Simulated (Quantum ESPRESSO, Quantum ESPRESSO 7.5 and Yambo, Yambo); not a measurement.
**ZrS2 (1T monolayer): G0W0 with Yambo, start to end**

How does a plane-wave GW calculation on ZrS2 (1T monolayer) run from the first input to the gap?

Calculated with Quantum ESPRESSO 7.5 and Yambo 5.3.0; PBE and many-body steps on it, plane waves.

Most raw output is cut from this account.

## Step 1: Set-up

The cell holds 3 atoms: 1 Zr and 2 S. Cell: a = 3.689 Å, b = 3.689 Å, c = 16.000 Å, α = 90.0°, β = 90.0°, γ = 120.0°. Vacuum lies along c.

The structure was relaxed with PBE. The runs that relaxed it are not among those shown.

## Step 2: Ground state

This step: Quantum ESPRESSO 7.5; DFT, PBE, plane waves, norm-conserving pseudopotentials.

The ground-state density comes first.

File pw.in:

```
&control
  calculation = 'scf'
  prefix = 'x'
  outdir = 'o'
  pseudo_dir = 'pseudo'
/
&system
  ibrav = 0
  nat = 3
  ntyp = 2
  ecutwfc = 58.0
  nbnd = 17
  force_symmorphic = .true.
/
&electrons
  conv_thr = 1e-10
  electron_maxstep = 80
  mixing_beta = 0.5
/
ATOMIC_SPECIES
  Zr 91.224 Zr.upf
  S 32.06 S.upf
CELL_PARAMETERS angstrom
  3.6890878886 -0.0000000002 0.0000000000
  -1.8445439442 3.1948438284 0.0000000000
  0.0000000000 0.0000000000 16.0000000000
ATOMIC_POSITIONS crystal
  Zr 0.0000000000 0.0000000000 0.5000000000
  S 0.3333333333 0.6666666667 0.5903858187
  S 0.6666666667 0.3333333333 0.4096141813
K_POINTS automatic
  9 9 1 0 0 0
```

Started as:

```sh
$ OMP_NUM_THREADS=1 mpirun -n 8 pw.x -nk 8 -in pw.in > pw.out
```

Run time: 7.7 s. Hardware: 8 MPI ranks of Arm Neoverse V2, shared host; peak memory 0.75 GiB.

Numbers from this step:

```
total energy               : -1982.7846 eV
gap                        : 1.230 eV
k of the valence top       : 0, 0, 0
k of the conduction bottom : 0, 0.4444, 0
least direct gap           : 1.689 eV
```

The gap is indirect, with the least direct gap 0.46 eV higher.

## Step 3: Empty states on the mesh, 6×6×1 mesh, 100 bands

The sums over transitions need many empty states on a uniform mesh; this step solves for them.

pw.in, as its differences from that of step 2:

```diff
@@ -1,3 +1,3 @@
 &control
-  calculation = 'scf'
+  calculation = 'nscf'
   prefix = 'x'
@@ -11,3 +11,3 @@
   ecutwfc = 58.0
-  nbnd = 17
+  nbnd = 100
   force_symmorphic = .true.
@@ -15,5 +15,6 @@
 &electrons
-  conv_thr = 1e-10
+  conv_thr = 1e-9
   electron_maxstep = 80
-  mixing_beta = 0.5
+  diago_full_acc = .true.
+  diago_thr_init = 5e-6
 /
@@ -31,2 +32,2 @@
 K_POINTS automatic
-  9 9 1 0 0 0
+  6 6 1 0 0 0
```

Started as:

```sh
$ OMP_NUM_THREADS=1 mpirun -n 8 pw.x -nk 4 -in pw.in > pw.out
```

The job ended after 10 s (8 MPI ranks; peak memory 0.75 GiB; 82 s of CPU time).

Numbers from this step:

```yaml
gap: 1.208 eV
k_of_the_valence_top: 0, 0, 0
k_of_the_conduction_bottom: 0, -0.5, 0
least_direct_gap: 1.689 eV
k_points_computed: 7
lowest_point_of_the_top_converged_band_above_the_valence_top: 34.36 eV
```

On this mesh the gap is 1.208 eV.

## Step 4: Conversion and set-up

This step: Yambo 5.3.0; conversion and set-up on PBE, plane waves, norm-conserving pseudopotentials.

The states are converted to the many-body program's format and the q mesh is built.

Started as:

```sh
$ (cd o/x.save; p2y > p2y.log; mv SAVE ../..); yambo > setup.log
```

## Step 5: Screening and self-energy, 6×6×1 mesh, 100 bands, screening to 108.8 eV

Now the one-shot GW correction: screening in the RPA, then the self-energy of the levels asked for.

This step: G0W0 on PBE, plane waves, norm-conserving pseudopotentials.

File gw1.in:

```
HF_and_locXC
gw0
dyson
ppa
em1d
rim_cut
rim_w
RandQpts= 3000000
RandGvec= 100 RL
CUTGeo= "slab z"
RandGvecW= 9 RL
EXXRLvcs= 58 Ry
VXCRLvcs= 232 Ry
Chimod= "HARTREE"
% BndsRnXp
 1 | 100 |
%
NGsBlkXp= 8 Ry
% LongDrXp
 1 | 1 | 0 |
%
% GbndRnge
 1 | 100 |
%
DysSolver= "n"
ExtendOut
PPAPntXp= 27.21138 eV
% QPkrange
 1 | 1 | 11 | 14 |
 4 | 4 | 11 | 14 |
%
```

Started as:

```sh
$ OMP_NUM_THREADS=2 mpirun -n 4 yambo -F gw1.in -J gw1 -C gw1 > gw1.log
```

Numbers from this step:

```
G0W0 gap on the points computed              : 2.707 eV
starting gap on the mesh                     : 1.208 eV
k of the valence top                         : 0, 0, 0
k of the conduction bottom                   : 0, -0.5, 0
least direct G0W0 gap on the computed points : 3.399 eV
Z at the valence top                         : 0.7470
Z at the conduction bottom                   : 0.7581
```

The gap on the mesh goes from 1.21 eV to 2.71 eV, a correction of +1.50 eV. The start differs from the 1.23 eV found before because the two sample other k points.

Limits: finite bands, cutoff and mesh; no spin-orbit coupling. v1 is the top filled band, c1 the lowest empty one. Levels before and after the correction, in eV, zero at the valence-band top of each column:

```tsv
	conduction bottom	valence top
Kohn-Sham	1.21	0.00
G0W0	2.71	0.00
```

```tsv
	level	energy (eV)
Kohn-Sham	Γ v2-v1	0.000
Kohn-Sham	Γ c1-c2	1.689
Kohn-Sham	(0 -0.5 0) v2	-1.101
Kohn-Sham	(0 -0.5 0) v1	-0.927
Kohn-Sham	(0 -0.5 0) c1	1.208
Kohn-Sham	(0 -0.5 0) c2	3.352
G0W0	Γ v2-v1	0.000
G0W0	Γ c1-c2	3.399
G0W0	(0 -0.5 0) v2	-1.269
G0W0	(0 -0.5 0) v1	-1.033
G0W0	(0 -0.5 0) c1	2.707
G0W0	(0 -0.5 0) c2	5.292
```

## Step 6: Where the time went

Times are wall times on the hardware named with each run, good to a factor of about two.

```tsv
step	time	memory (GiB)
ground state	7.7 s	0.75
empty states on the mesh	10 s	0.75
```

## Step 7: What came out

```yaml
pbe_gap: 1.23 eV, indirect
g0w0_gap_on_the_mesh: 2.71 eV
gw_settings: 6×6×1 mesh, 100 bands, screening to 108.8 eV, Godby-Needs plasmon pole
known_limits: not at the basis limit; no spin-orbit coupling
```

G0W0 moves the gap on the mesh from 1.21 eV to 2.71 eV (+1.50 eV), with Z of 0.75 and 0.76 at the edges. Only 2 of the mesh's irreducible points were corrected, so a valley elsewhere could overtake. The dearest step here is «screening and self-energy». Bands and cutoff are finite, so the gap is not at the basis limit. The miss can reach some tenths of an eV and take either sign; the mesh is an error of its own. In the G0W0 run levels were corrected at 2 k points alone, so a gap called «on the mesh» is the least over those, and an edge elsewhere would be missed. The many-body steps are scalar-relativistic: spin-orbit coupling is not in them.

[Paths, hosts, dates, memory and timing lines, banners, echoed tables and standing remarks are left out of the program output.]

[Logs are printed without paths, hosts, clocks, repeated set-up lines and the standing remarks that a program may print on its own settings, such as how far it seeks lower states.]

[Runs of the session that timed out or met a known fault of the program may be left out.]

[Hosts, paths, dates, database ids (printed as entryN), source tags and the programs' standing remarks are cut or masked in the printed files.]
